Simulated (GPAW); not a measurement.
# STM contrast on 2H-WSTe monolayer, part 2 of 2

Wanted: filled- and empty-state images of 2H-WSTe monolayer, with its work function.

GPAW 26.7.0; GPAW, PAW setups; layer in a repeated cell with vacuum, relaxation of atoms and in-plane cell (the session's first sound run).

So far. Step 2 (Relaxation): The relaxation lowered the energy of the cell by 0.362 eV (energies extrapolated to zero smearing; the optimiser's log prints free energies). The largest force left on a free atom is 0.0061 eV/Å.

## 3. The slab's potential (continued)

Tip height over the top atom over a1 and a2. Sample bias 1 V, constant current at the mean current 3.5 Å over the top atom.

Ten even steps from '0' (3.43 Å) to '9' (3.61 Å):
```
0012456666542100
0124577777542100
1245789987542100
2457899987542111
3578999987532112
4679999976422122
4679999764321123
5678887653211123
4677776432111123
4555554321111123
3444432211111122
2222222111111122
1111111111111111
0000112222222110
0000122333322100
0001234454432100
```
Columns: a1 from 0 to 0.938; rows upwards: a2 from 0 to 0.938.

Local density of states summed over the bias window over a1 and a2. Sample bias 1 V, constant height 3.5 Å over the top atom.

Values in units of 1e-6 arbitrary, 16 rows by 16 columns:
```
4.0 4.0 4.2 4.5 4.8 4.9 5.1 5.2 5.2 5.1 4.9 4.8 4.5 4.2 4.0 4.0
4.0 4.2 4.5 4.8 5.1 5.3 5.5 5.6 5.5 5.3 5.1 4.8 4.5 4.2 4.0 4.0
4.3 4.5 4.8 5.1 5.5 5.7 5.8 5.8 5.7 5.5 5.1 4.8 4.5 4.3 4.1 4.1
4.5 4.8 5.1 5.5 5.8 6.0 6.0 6.0 5.8 5.5 5.1 4.8 4.5 4.3 4.2 4.3
4.6 4.9 5.3 5.7 6.0 6.0 6.0 6.0 5.7 5.3 4.9 4.6 4.4 4.3 4.3 4.4
4.8 5.1 5.5 5.8 6.0 6.0 6.0 5.8 5.5 5.1 4.8 4.5 4.4 4.3 4.4 4.5
4.9 5.2 5.6 5.8 6.0 6.0 5.8 5.6 5.2 4.9 4.6 4.4 4.3 4.3 4.4 4.6
4.9 5.2 5.5 5.7 5.8 5.7 5.5 5.2 4.9 4.6 4.4 4.3 4.2 4.3 4.4 4.6
4.9 5.1 5.3 5.5 5.5 5.3 5.1 4.9 4.6 4.4 4.2 4.2 4.2 4.2 4.4 4.6
4.8 4.9 5.1 5.1 5.1 4.9 4.8 4.6 4.4 4.2 4.2 4.2 4.2 4.2 4.4 4.6
4.6 4.8 4.8 4.8 4.8 4.6 4.5 4.4 4.3 4.2 4.2 4.2 4.2 4.3 4.4 4.5
4.5 4.5 4.5 4.5 4.5 4.4 4.4 4.3 4.2 4.2 4.2 4.2 4.2 4.3 4.4 4.4
4.3 4.2 4.2 4.3 4.3 4.3 4.3 4.3 4.3 4.2 4.2 4.3 4.3 4.3 4.3 4.3
4.0 4.0 4.0 4.1 4.2 4.3 4.4 4.4 4.4 4.4 4.4 4.4 4.4 4.3 4.2 4.1
4.0 4.0 4.0 4.1 4.3 4.4 4.5 4.6 4.6 4.6 4.6 4.5 4.4 4.3 4.1 4.0
4.0 4.0 4.0 4.3 4.5 4.6 4.8 4.9 4.9 4.9 4.8 4.6 4.5 4.3 4.0 4.0
```
Columns: a1 from 0 to 0.938; rows upwards: a2 from 0 to 0.938.

The layer is gapped, so the Fermi level lies somewhere inside the gap, set by smearing and numerics, and these work functions are no property of the material; the band edges below the vacuum level are. The potential is flat to 3.6e-5 eV/Å where it is read, so the vacuum is wide enough.

## 4. A changed run

One more run, with changed settings.

run.py

```python
import json
import numpy as np
from ase import Atoms
from gpaw import GPAW, PW

slab = Atoms(
    ['Te', 'W', 'S'],
    positions=[
        [-0.00000, 1.94113, 8.00000],
        [-0.00000, 0.00000, 9.90808],
        [-0.00000, 1.94113, 11.39144]],
    cell=[[3.36215, -0.0, 0.0], [-1.68107, 2.91171, 0.0], [0.0, 0.0, 19.3914]],
    pbc=[True, True, False])

slab.calc = GPAW(mode=PW(400), xc='pbe96', kpts={'size': (9, 9, 1), 'gamma': True},
                 occupations={'name': 'fermi-dirac', 'width': 0.05}, nbands='160%',
                 convergence={'density': 1e-05}, maxiter=100,
                 poissonsolver={'dipolelayer': 'xy'},
                 symmetry={'tolerance': 1e-3}, txt='slab.txt')
result = {}
energy = slab.get_potential_energy()
fermi = slab.calc.get_fermi_level()
v = slab.calc.get_electrostatic_potential().mean((0, 1)) - fermi
n = slab.calc.get_pseudo_density().mean((0, 1))
L = slab.cell[2, 2]
z = np.arange(len(v)) * L / len(v)
low, high = slab.positions[:, 2].min(), slab.positions[:, 2].max()
below, above = np.interp([low - 5.8, high + 5.8], z, v)
slopes = [np.interp(x, z, np.gradient(v, z)) for x in (low - 5.8, high + 5.8)]
eps = np.array([[slab.calc.get_eigenvalues(k, s) for k in range(len(slab.calc.get_ibz_k_points()))]
                for s in range(slab.calc.get_number_of_spins())]) - fermi
top, bottom = eps[eps < 0].max(), eps[eps > 0].min()
dipole = slab.get_dipole_moment()[2]
print(f'energy {energy:.4f} eV, Fermi level {fermi:.4f} eV, dipole {dipole:.5f} e A')
print(f'potential 5.8 A off the faces, from the Fermi level: lower {below:.4f} eV, upper {above:.4f} eV')
print(f'slope of the potential there: lower {slopes[0]:.5f}, upper {slopes[1]:.5f} eV/A')
print(f'nearest levels on the mesh: {top:.4f} and {bottom:.4f} eV')
print('magnetic moment', round(slab.get_magnetic_moment(), 3))
result.update(energy=energy, fermi=fermi, dipole=dipole, below=below, above=above, slopes=slopes, edges=[top, bottom],
              z=z.tolist(), v=v.tolist(), n=n.tolist(), positions=slab.positions.tolist(),
              forces=slab.get_forces(apply_constraint=False).tolist(), moments=slab.get_magnetic_moments().tolist())
json.dump(result, open('result.json', 'w'))
```

Command:

```sh
$ OMP_NUM_THREADS=1 OPENBLAS_NUM_THREADS=1 python run.py
```

Wall time 0.61 s (1 thread of Arm Neoverse V2, shared host); peak memory 0.1 GiB.

The program refused the input before any cycle.

The program's message: “NameError: Unknown functional: pbe96.”

The change that led to it: xc = "pbe96".

## 5. Summary of results

```
work function, upper and lower face (Fermi level placed in the gap by the smearing) : 5.107 and 3.704 eV
ionisation energy from the upper face (highest filled level on the mesh)            : 5.72 eV
electron affinity from the upper face (lowest empty Kohn-Sham level on the mesh)    : 4.47 eV
dipole along the normal                                                             : -0.0762 e Å
corrugation at -1 V                                                                 : 0.142 Å
corrugation at 1 V                                                                  : 0.184 Å
```

What this shows: The corrugation at constant current is largest at 1 V, where the tip height varies by 0.18 Å over the cell. Negative sample bias images filled states, positive bias empty ones. The two faces differ by 1.4 eV, the step that the slab's dipole makes (e p/(ε0 A) gives 1.4 eV), so the dipole layer is needed. The levels nearest the Fermi level on the mesh lie 1.25 eV apart, so the slab is gapped there: the smearing puts the Fermi level inside the gap, and from either face the ionisation energy is the work function plus 0.61 eV. Both are Kohn-Sham levels on the mesh, and semilocal gaps are too small, so the affinity tends to come out too large and the ionisation energy too small. The images are of Tersoff-Hamann type: an s-wave tip, no tip-sample forces, heights closer than in a microscope. With elements this heavy, spin-orbit coupling can move band edges by tenths of an eV. The relaxation of atoms and cell ran in a fully periodic cell without the dipole layer, so the atoms of this polar layer felt a small spurious field. Biases count from a Fermi level whose place in the gap is arbitrary, so only their reach past the band edges has a meaning. The layer's cell and atoms come from the relaxation; spin-orbit coupling and temperature are left out.

[Logs are printed without paths, hosts, clocks, repeated set-up lines and the standing remarks that a program may print on its own settings, such as how far it seeks lower states.]

[Hosts, paths, dates, database ids (printed as entryN), source tags and the programs' standing remarks are cut or masked in the printed files.]
